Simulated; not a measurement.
# Cd3SeS2 (S on 67 % of the Se sites, one arrangement): unfolded bands, part 2 of 3

How much of the parent's band structure survives the second element in Cd3SeS2 (S on 67 % of the Se sites, one arrangement)?

DFT, PBE, plane-wave PAW, default files, scalar-relativistic (the session's first sound run).

So far: Set-up; Relaxing the atoms.

The structure was built from a prototype and need not be the compound's stable phase.

## Step 3: Unfolding onto the small cell

The supercell folds the bands of 6 small cells together. Projecting each state on the small cell's wave vectors undoes that and gives the initial-state part of what angle-resolved photoemission maps, without matrix elements.

File input.yaml:

```yaml
crystal:
  lattice:
    - [2.7834225, -2.7834225, -5.566845]
    - [2.7834225, 5.566845, 2.7834225]
    - [2.7834225, -2.7834225, 5.566845]
  atoms:
    - { symbol: Cd, position: [0.6601872638, 0.3247812827, 0.0062406904] }
    - { symbol: Cd, position: [0.4893458406, 0.0, 0.4943059454] }
    - { symbol: Cd, position: [0.8398127362, 0.6752187173, 0.4937593096] }
    - { symbol: Cd, position: [0.0106541594, 0.0, 0.0056940546] }
    - { symbol: Cd, position: [0.3354059811, 0.6752187173, 0.0062406904] }
    - { symbol: Cd, position: [0.1645940189, 0.3247812827, 0.4937593096] }
    - { symbol: S, position: [0.75, 0.0, 0.25] }
    - { symbol: Se, position: [0.5830125823, 0.6660251647, 0.75] }
    - { symbol: Se, position: [0.9169874177, 0.3339748353, 0.75] }
    - { symbol: S, position: [0.0839145865, 0.667829173, 0.25] }
    - { symbol: S, position: [0.4160854135, 0.332170827, 0.25] }
    - { symbol: S, position: [0.25, 0.0, 0.75] }
kpoints:
  mp_grid: { grid: [6, 6, 6] }
scf:
  occupations: { method: fermi_dirac, width: 0.05 }
  n_extra_bands: 14
hamiltonian:
  xc: pbe
  pseudopotentials: { kind: paw }
output:
  forces: true
  stress: true
  efg: { contact_densities: true }
  dos:
    projected: true
    de: 0.05
    e_range: [-30, 12]
    method: { smearing: { sigma: 0.1, scheme: gaussian } }
  eigenstates:
    kpoints:
      - [0.0, 0.0, 0.0]
      - [-0.05, 0.1, -0.05]
      - [-0.1, 0.2, -0.1]
      - [-0.15, 0.3, -0.15]
      - [-0.2, 0.4, -0.2]
      - [-0.25, 0.5, -0.25]
      # [... 33 more points ...]
      - [-0.375, 0.125, -0.375]
      - [-0.4375, 0.0625, -0.4375]
    e_range: [-9.0, 4.0]
    unfold: { supercell_matrix: [[-2, 0, 1], [1, 0, 1], [0, 2, -1]] }
```

The run is started by

```
> dft run input.yaml --threads 8 --pin off --max-ram 12288MiB --backend cpu --events-out ev --progress --plain --runs-dir out
```

Numbers of over 12 decimals in the logs are rounded to 6 here.

What it wrote:

```text
[...]
Cd: output.efg is read without spin–orbit coupling, which moves field gradients at and beside such atoms by some per cent and up to a factor of two; PAW files take it under magnetization.noncollinear and magnetization.spin_orbit
[...]
Crystal: 12 atoms, lattice volume = 258.773 Å³
Basis set: ecut = 420 eV, 5057 PW (Γ), exchange–correlation on 96×96×96 points (8 copies of the dense FFT grid, shifted against one another)
Bands: 102, of which v1, the nominal top of the filled ones, is band 88 counted from 1 (87 counted from 0)
Symmetry: 4 space group operations
[...]
k-points: 68 of 216
[...]
SCF iter   1: F=—  HF=-64079.157686 eV  |F-HF|=—  |Δ(HF+E_count)|=         —  Δρ=9.66e-4  dr2=2.63e-3  ethr=1.77e-3  ⟨swp⟩=5.4  Hψ=22709  notcnv=0  defer=81
[...]
SCF iter   7: F=-64079.160277 eV  HF=-64079.160277 eV  |F-HF|=3.46e-9  |Δ(HF+E_count)|=   1.67e-7  Δρ=1.80e-6  dr2=6.42e-9  ethr=5.68e-11  ⟨swp⟩=9.0  Hψ=24899  notcnv=0
SCF 1 converged in 7 iterations: F = -64079.160277 eV  dr2 = 6.42e-9
[...]
NSCF: frozen V_eff on 41 k-points
SCF converged after 7 iterations
Free energy (F): -64079.160277 eV
[...]
Internal energy: -64079.153933 eV  (E = F + TS)
E sigma→0 (E₀):  -64079.157105 eV
Entropy (-TS):   -0.006344 eV (-0.529 meV/atom)
Fermi energy:    9.973497 eV
[...]
--- Forces (eV/Å), atoms counted from 1 ---
  atom   1  Cd     0.00307909     0.00461678     0.00076856
  atom   2  Cd    -0.00347134     0.00347134    -0.00483471
  atom   3  Cd    -0.00307909    -0.00461678    -0.00076856
  atom   4  Cd     0.00347134    -0.00347134     0.00483471
  atom   5  Cd    -0.00461678    -0.00307909     0.00076856
  atom   6  Cd     0.00461678     0.00307909    -0.00076856
  atom   7  S      0.00000000     0.00000000     0.00000000
  atom   8  Se    -0.01368869    -0.01368869     0.00000000
  atom   9  Se     0.01368869     0.01368869    -0.00000000
  atom  10  S      0.00324009     0.00324009    -0.00000000
  atom  11  S     -0.00324009    -0.00324009     0.00000000
  atom  12  S      0.00000000     0.00000000    -0.00000000
  max |Σ_I F_I| component: 1.73e-18 eV/Å
--- Stress (GPa, compression-positive) ---
        0.398640       0.009455      -0.006799
        0.009455       0.398640       0.006799
       -0.006799       0.006799       0.394027
  P = ⅓ Tr σ = 0.3971 GPa (3.971 kbar)
--- PAW observables at the nuclei: V_zz in 10²¹ V/m², potentials from the cell's mean, atoms counted from 1 ---
  atom   1  Cd V_zz =    +1.201336   η = 0.1078   by run symmetry: allowed
            electrostatic potential = -7706.667765 V   contact ρ = 1035889.725744 e/Å³
  atom   2  Cd V_zz =    +1.142414   η = 0.2250   by run symmetry: allowed
            electrostatic potential = -7706.702261 V   contact ρ = 1035889.815574 e/Å³
  atom   3  Cd V_zz =    +1.201336   η = 0.1078   by run symmetry: allowed
            electrostatic potential = -7706.667765 V   contact ρ = 1035889.725744 e/Å³
  atom   4  Cd V_zz =    +1.142414   η = 0.2250   by run symmetry: allowed
            electrostatic potential = -7706.702261 V   contact ρ = 1035889.815574 e/Å³
  atom   5  Cd V_zz =    +1.201336   η = 0.1078   by run symmetry: allowed
            electrostatic potential = -7706.667765 V   contact ρ = 1035889.725744 e/Å³
  atom   6  Cd V_zz =    +1.201336   η = 0.1078   by run symmetry: allowed
            electrostatic potential = -7706.667765 V   contact ρ = 1035889.725744 e/Å³
  atom   7  S  V_zz =    -1.853121   η = 0.3000   by run symmetry: allowed
            electrostatic potential = -1636.468118 V   contact ρ = 19769.023613 e/Å³
  atom   8  Se V_zz =    +1.268473   η = 0.0685   by run symmetry: allowed
            electrostatic potential = -4712.580463 V   contact ρ = 262882.447527 e/Å³
  atom   9  Se V_zz =    +1.268473   η = 0.0685   by run symmetry: allowed
            electrostatic potential = -4712.580463 V   contact ρ = 262882.447527 e/Å³
  atom  10  S  V_zz =    -1.187844   η = 0.3858   by run symmetry: allowed
            electrostatic potential = -1636.476226 V   contact ρ = 19769.053623 e/Å³
  atom  11  S  V_zz =    -1.187844   η = 0.3858   by run symmetry: allowed
            electrostatic potential = -1636.476226 V   contact ρ = 19769.053623 e/Å³
  atom  12  S  V_zz =    +1.584220   η = 0.0700   by run symmetry: allowed
            electrostatic potential = -1636.581493 V   contact ρ = 19769.143997 e/Å³
--- Band table (eV; the first three rows and the last of 68) ---
  k-point 0: bands = [... 84 lower, 9.0442, 9.1161, 9.8412, 9.8462, 10.4051, 12.4361, 12.4545, 13.1423, ... 10 higher]
  k-point 1: bands = [... 84 lower, 9.0691, 9.0742, 9.7977, 9.7977, 11.1056, 12.7523, 12.7837, 12.7869, ... 10 higher]
  k-point 2: bands = [... 84 lower, 9.1483, 9.1510, 9.6922, 9.6953, 12.1106, 12.4343, 12.4558, 13.1759, ... 10 higher]
  k-point 67: bands = [... 84 lower, 8.8677, 9.3117, 9.5763, 9.7129, 11.6307, 12.1015, 12.5190, 13.4423, ... 10 higher]
```

The job ended after 18 s (8 threads of AMD EPYC 7B13 (Zen 3), shared host; peak memory 2.2 GiB; 2.3 min of CPU time).

Numbers from this step:

```
pressure                                       : 0.3971 GPa
zero of energy                                 : Fermi level
share of occupied states in no projected shell : 0.0097 of the occupied states in the window
DOS at the Fermi level                         : 0.4793 states/eV/cell
```

A(k,E), total over k along the path and E. Zero: Fermi level.

Ten even steps from '0' (0.0 eV⁻¹) to '9' (6.0 eV⁻¹), each cell a mean:
```
000000000000001000000111010000
000100000000000000001110001000
001000000001000100010000000100
010010000110000000100000000000
000000000100000000000000000010
100001001000000001000000000000
100000110000011001000121000001
110000000000111211233222100000
543100000001000234310000200000
011331000110001010100000010000
001013332000010000100000010013
000100011000100100010000011231
000010000111001000000000003200
000001101232110000001000001110
000000111000000000000100110001
000000000000000000000011100000
000000000000000000000000000000
000000000000000000000000000000
000000111000000000000000000011
111123433333211111111112233333
999998767778899999999888887776
111111111111111111111222111111
```
Columns: k along the path (Å⁻¹) from 0 to 5.06 (not evenly spaced); rows upwards: E (eV) from -8.7 to 3.7.

Peaks of A(k,E) at the labelled points: for each region the eleven nearest the zero at most, each over 6 % of that point's highest, and the highest may be left out; weight and spread sum the levels within three half widths or 0.3 eV, so near peaks share levels. Peaks of the spectral function:

| point | weight on | E (eV) | A (1/eV) | weight near the peak | rms spread of levels (eV) |
| --- | --- | --- | --- | --- | --- |
| Γ | total | -7.88 | 10.14 | 4.96 | 0.054 |
| Γ | total | -0.92 | 5.507 | 2.792 | 0.066 |
| Γ | total | -0.14 | 0.722 | 0.174 | 0.002 |
| Γ | total | 0.44 | 2.171 | 0.979 | 0 |
| X | total | -7.68 | 5.744 | 4.014 | 0.155 |
| X | total | -7.04 | 2.349 | 0.927 | 0 |
| X | total | -4.34 | 2.082 | 0.992 | 0.059 |
| X | total | -2.28 | 4.177 | 1.962 | 0.013 |
| X | total | -0.16 | 2.175 | 1.014 | 0.005 |
| U | total | -7.94 | 5.589 | 4.059 | 0.132 |
| U | total | -7.76 | 5.437 | 4.084 | 0.136 |
| U | total | -7.32 | 2.695 | 2.518 | 0.2 |
| U | total | -3.72 | 3.913 | 1.954 | 0.051 |
| U | total | -1.6 | 1.987 | 0.922 | 0.017 |
| U | total | 1.72 | 2.082 | 0.981 | 0.033 |
| K | total | -7.94 | 5.669 | 4.064 | 0.133 |
| K | total | -7.78 | 5.375 | 4.064 | 0.133 |
| K | total | -7.32 | 2.68 | 2.864 | 0.202 |
| K | total | -3.74 | 4.01 | 1.962 | 0.036 |
| K | total | -1.6 | 2.025 | 0.973 | 0.081 |
| K | total | 1.72 | 2.086 | 0.978 | 0 |
| L | total | -8.14 | 6.265 | 4.92 | 0.21 |
| L | total | -7.72 | 4.956 | 4.991 | 0.213 |
| L | total | -5.04 | 2.101 | 0.974 | 0 |
| L | total | -0.18 | 4.073 | 1.919 | 0.008 |
| L | total | 3.14 | 1.774 | 1.002 | 0.082 |
| W | total | -7.9 | 6.14 | 4.058 | 0.136 |
| W | total | -7.22 | 2.49 | 1.897 | 0.216 |
| W | total | -3.34 | 4.658 | 2.91 | 0.122 |
| W | total | 3.06 | 1.928 | 0.966 | 0.053 |

The DOS has structure finer than the step of the table below, so its rows give means over 0.5 eV, whole bins alone (the curve runs from -14.7 to 5.83 eV). Peaks (eV: height): total -11.97: 27.7, -7.97: 123; Cd 4d -7.97: 118; S 3p -4.08: 5.98, -2.17: 5.81, -1.88: 7.60, -1.38: 6.31; Se 4p -4.08: 3.16, -2.17: 2.42, -1.77: 3.00, -0.28: 3.61; S 3s -11.97: 20.7.

* holds the states left over by the projection beside any projected weight of its own. The DOS by E, zero at the Fermi level; means over each step; 7 of 8 lines; values in states/eV/cell:

| E (eV) | total | Cd 4d | S 3p | Se 4p | S 3s | Cd 5s | Se 4s |
| --- | --- | --- | --- | --- | --- | --- | --- |
| -13.5 | 0 | 0 | 0 | 0 | 4.2e-5 | 4.0e-5 | 3.6e-5 |
| -13.0 | 0.818 | 0.00211 | 0.00207 | 0.00137 | 0.292 | 0.239 | 0.281 |
| -12.5 | 5.75 | 0.150 | 0.0252 | 0.0177 | 2.01 | 0.928 | 2.61 |
| -12.0 | 17.3 | 1.26 | 0.0301 | 0.0253 | 11.2 | 0.661 | 4.06 |
| -11.5 | 0.131 | 0.00920 | 1.2e-4 | 1.2e-4 | 0.111 | 0.00164 | 0.00802 |
| -11.0 | 0 | 0 | 0 | 0 | 0 | 0 | 0 |
| -10.5 | 0 | 0 | 0 | 0 | 0 | 0 | 0 |
| -10.0 | 0 | 0 | 0 | 0 | 0 | 0 | 0 |
| -9.5 | 0 | 0 | 0 | 0 | 0 | 0 | 0 |
| -9.0 | 0 | 0 | 0 | 0 | 0 | 0 | 0 |
| -8.5 | 1.10 | 1.03 | 0.0446 | 0.0210 | 9.7e-4 | 0.00435 | 5.5e-4 |
| -8.0 | 81.6 | 78.5 | 1.77 | 0.799 | 0.131 | 0.264 | 0.0666 |
| -7.5 | 35.4 | 34.2 | 0.254 | 0.132 | 0.497 | 0.0439 | 0.215 |
| -7.0 | 1.95 | 1.68 | 0.0206 | 0.0112 | 0.164 | 0.00864 | 0.0646 |
| -6.5 | 0 | 0 | 0 | 0 | 0 | 0 | 0 |
| -6.0 | 0 | 0 | 0 | 0 | 0 | 0 | 0 |
| -5.5 | 0.00199 | 2.1e-4 | 7.7e-4 | 3.2e-4 | 0 | 6.8e-4 | 0 |
| -5.0 | 1.87 | 0.163 | 0.759 | 0.311 | 0.0134 | 0.613 | 0.00506 |
| -4.5 | 6.69 | 0.408 | 2.96 | 1.16 | 0.126 | 1.94 | 0.0464 |
| -4.0 | 10.2 | 0.470 | 4.61 | 2.38 | 0.289 | 2.19 | 0.117 |
| -3.5 | 4.20 | 0.166 | 1.98 | 0.913 | 0.181 | 0.783 | 0.0893 |
| -3.0 | 4.95 | 0.151 | 2.72 | 1.16 | 0.119 | 0.586 | 0.0531 |
| -2.5 | 7.14 | 0.200 | 4.26 | 1.83 | 0.0753 | 0.447 | 0.0348 |
| -2.0 | 9.34 | 0.273 | 5.94 | 2.37 | 0.0401 | 0.289 | 0.0200 |
| -1.5 | 8.90 | 0.316 | 5.66 | 2.34 | 0.0304 | 0.166 | 0.0154 |
| -1.0 | 9.04 | 0.349 | 5.42 | 2.84 | 0.0202 | 0.0882 | 0.00973 |
| -0.5 | 7.86 | 0.385 | 3.99 | 3.23 | 0.0120 | 0.0480 | 0.00626 |
| 0.0 | 1.94 | 0.0985 | 0.855 | 0.839 | 0.00491 | 0.113 | 0.00207 |
| 0.5 | 0.710 | 9.9e-4 | 0.0565 | 0.0458 | 0.0224 | 0.534 | 0.00965 |
| 1.0 | 0.992 | 0.00214 | 0.127 | 0.0801 | 0.0323 | 0.645 | 0.0136 |
| 1.5 | 1.70 | 0.00536 | 0.257 | 0.155 | 0.0565 | 1.02 | 0.0240 |
| 2.0 | 2.39 | 0.0103 | 0.418 | 0.230 | 0.0719 | 1.30 | 0.0307 |
| 2.5 | 3.33 | 0.0178 | 0.620 | 0.331 | 0.0900 | 1.69 | 0.0384 |
| 3.0 | 5.67 | 0.0349 | 1.08 | 0.584 | 0.142 | 2.64 | 0.0582 |
| 3.5 | 6.23 | 0.0259 | 0.914 | 0.518 | 0.119 | 2.29 | 0.0530 |
| 4.0 | 2.65 | 0.00783 | 0.301 | 0.168 | 0.0320 | 0.719 | 0.0147 |
| 4.5 | 3.02 | 0.00607 | 0.270 | 0.142 | 0.0153 | 0.580 | 0.00688 |
| 5.0 | 4.60 | 0.00556 | 0.233 | 0.121 | 0.0139 | 0.390 | 0.00614 |
| 5.5 | 5.50 | 0.00478 | 0.195 | 0.0794 | 0.0117 | 0.271 | 0.00608 |

Sums over each group's atoms; a table of it gives point samples, which can step over narrow peaks. The DOS of the group by E, zero at the Fermi level; 7 of 12 lines; values in states/eV:

```
E (eV)  Cd1: Cd 4d  Cd2: Cd 4d  S10: S 3p  Se8: Se 4p  S12: S 3p  S7: S 3p  Se8: Se 4s
   -14           0           0          0           0          0         0           0
   -13      6.9e-4      3.3e-4     5.1e-4      7.1e-4     2.9e-4    2.5e-4       0.184
   -12        1.25       0.639     0.0194      0.0308    0.00755   0.00929        4.99
   -11           0           0          0           0          0         0           0
   -10           0           0          0           0          0         0           0
    -9           0           0          0           0          0         0           0
    -8        67.8        30.8       1.36        1.17      0.664     0.675      0.0816
    -7       0.555       0.292    0.00369     0.00391    0.00170   0.00182      0.0360
    -6           0           0          0           0          0         0           0
    -5      0.0962      0.0535      0.323       0.266      0.155     0.167     0.00321
    -4       0.362       0.178       2.66        2.89       1.37      1.31       0.131
    -3       0.105      0.0526       1.45        1.15      0.599     0.692      0.0638
    -2       0.165      0.0815       2.77        2.05       1.26      1.37      0.0166
    -1       0.232       0.121       2.89        2.92       1.28      1.38      0.0102
     0      0.0285      0.0149      0.194       0.372     0.0869    0.0810     0.00104
     1     0.00104      5.7e-4     0.0476      0.0624     0.0258    0.0241      0.0101
     2     0.00644     0.00336      0.178       0.198     0.0923    0.0913      0.0259
     3      0.0208      0.0110      0.512       0.528      0.236     0.228      0.0555
     4     0.00467     0.00231      0.142       0.152     0.0588    0.0695      0.0115
     5     0.00348     0.00159      0.104       0.107     0.0496    0.0503     0.00548
```

This run's widths, added to any smearing of the DOS itself: Gaussian 0.35 eV, Lorentzian 0.05 eV plus 0.08 an eV of depth. The intensity by binding energy, zero at the Fermi level; values in % of the maximum within 13 eV:

```
binding energy (eV)  21.2 eV  40.8 eV  60 eV  1486.7 eV  8047.8 eV
               -1.0     1.39    0.229  0.234      0.280      0.450
               -0.5     2.43    0.277  0.285      0.361      0.599
                0.0     21.5    0.773  0.782       1.48       2.88
                0.5     75.8     2.08   2.17       4.47       8.46
                1.0     81.3     2.11   2.44       4.56       8.45
                1.5     76.6     2.02   2.44       4.31       8.19
                2.0     73.5     1.95   2.37       4.20       8.65
                2.5     56.4     1.72   2.02       3.61       8.56
                3.0     40.4     1.60   1.82       3.17       8.76
                3.5     35.6     1.82   2.00       3.44       10.7
                4.0     53.8     2.71   2.96       5.23       17.2
                4.5     37.6     2.72   2.93       4.53       14.1
                5.0     16.0     2.52   2.60       3.25       7.36
                5.5     6.91     3.01   3.03       3.25       4.57
                6.0     6.52     4.72   4.73       4.87       5.68
                6.5     10.1     9.05   9.06       9.19       10.0
                7.0     23.9     23.6   23.6       23.9       25.4
                7.5     69.2     70.2   70.2       70.4       71.7
                8.0     94.5     93.4   93.4       93.4       93.3
                8.5     36.8     35.5   35.6       35.7       36.3
                9.0     12.6     12.1   12.1       12.3       13.4
                9.5     6.10     5.87   5.88       6.12       7.76
               10.0     3.62     3.53   3.54       3.90       6.38
               10.5     2.42     2.48   2.50       3.10       7.19
               11.0        -     2.10   2.13       3.31       11.2
               11.5        -     2.46   2.54       5.33       23.9
               12.0        -     3.25   3.40       8.63       44.4
               12.5        -     2.38   2.50       6.69       36.8
               13.0        -     1.33   1.39       3.43       18.4
               13.5        -    0.837  0.865       1.80       8.66
               14.0        -    0.604  0.619       1.13       4.78
               14.5        -    0.473  0.482      0.796       3.04
```

Maxima picked by a test of local sharpness, so broad peaks and shoulders can be missing; peaks within 0.45 eV of a curve's cut are left out. Valence peaks, by row:

```csv
photon energy (eV),binding energy (eV),height (% of the maximum within 13 eV),main shell,its share (%)
21.2,7.85,100,Cd 4d,89.4
21.2,4.05,54.76,S 3p,50.31
21.2,1.8,77.33,S 3p,55.21
21.2,1.05,81.38,S 3p,50.45
40.8,7.85,100,Cd 4d,99.78
60,7.85,100,Cd 4d,99.72
1487,12.1,8.773,S 3s,50.35
1487,7.85,100,Cd 4d,99.07
1487,4.1,5.388,Cd 4d,37.87
8048,12.15,46.05,Se 4s,48.07
8048,7.85,100,Cd 4d,95.79
8048,4.1,17.8,Cd 5s,52.76
```

The intensity has structure finer than the step of the table below, so its rows give means over 1 eV, whole bins alone (the curve runs from -14.7 to 1.43 eV). Peaks (eV: height): S K-beta -1.6: 100.0; S K-beta, E along x -1.6: 100; S K-beta, E along y -1.6: 100; S K-beta, E along z -1.6: 99.8; S L2,3 -12.1: 99.7.

Shapes are the site's partial DOS without matrix elements, which overweights lines from ligand s bands. The intensity by emission energy less the core level's binding energy, zero at the Fermi level; means over each step; 7 of 10 lines; values in % of the unpolarised maximum:

```
emission energy less the core level's binding energy (eV)  S K-beta  S K-beta, E along x  S K-beta, E along y  S K-beta, E along z  S L2,3  Se K-beta valence  Se K-beta valence, E along x
                                                      -14     0.558                0.558                0.558                0.557    8.76               2.39                          2.39
                                                      -13     0.782                0.783                0.783                0.780    34.7               3.01                          3.01
                                                      -12      1.04                 1.05                 1.05                 1.04    84.1               3.82                          3.82
                                                      -11      1.29                 1.29                 1.29                 1.28    26.2               4.95                          4.94
                                                      -10      2.03                 2.03                 2.03                 2.03    7.30               6.94                          6.94
                                                       -9      4.81                 4.81                 4.81                 4.81    3.83               10.6                          10.6
                                                       -8      11.0                 11.0                 11.0                 11.0    5.79               15.0                          15.0
                                                       -7      7.39                 7.39                 7.39                 7.40    5.70               18.0                          18.0
                                                       -6      8.63                 8.63                 8.63                 8.62    1.60               25.2                          25.2
                                                       -5      27.6                 27.6                 27.6                 27.6    1.99               42.5                          42.5
                                                       -4      56.3                 56.3                 56.3                 56.4    5.69               63.8                          63.8
                                                       -3      63.5                 63.5                 63.5                 63.4    3.65               79.5                          79.5
                                                       -2      93.2                 93.3                 93.3                 93.1    1.73               94.8                          94.7
                                                       -1      90.0                 90.0                 90.0                 90.0   0.909               96.5                          96.5
                                                        0      37.0                 36.8                 36.8                 37.1   0.392               68.4                          68.3
```

[end of part 2 of 3]

[Logs are printed without paths, hosts, clocks, repeated set-up lines and the standing remarks that a program may print on its own settings, such as how far it seeks lower states.]

[Hosts, paths, dates, database ids (printed as entryN), source tags and the programs' standing remarks are cut or masked in the printed files.]

[Maps of the electrostatic potential energy from the program leave out the sawtooth potential of an applied field or a dipole correction, so their vacuum need not be flat; work functions include it.]
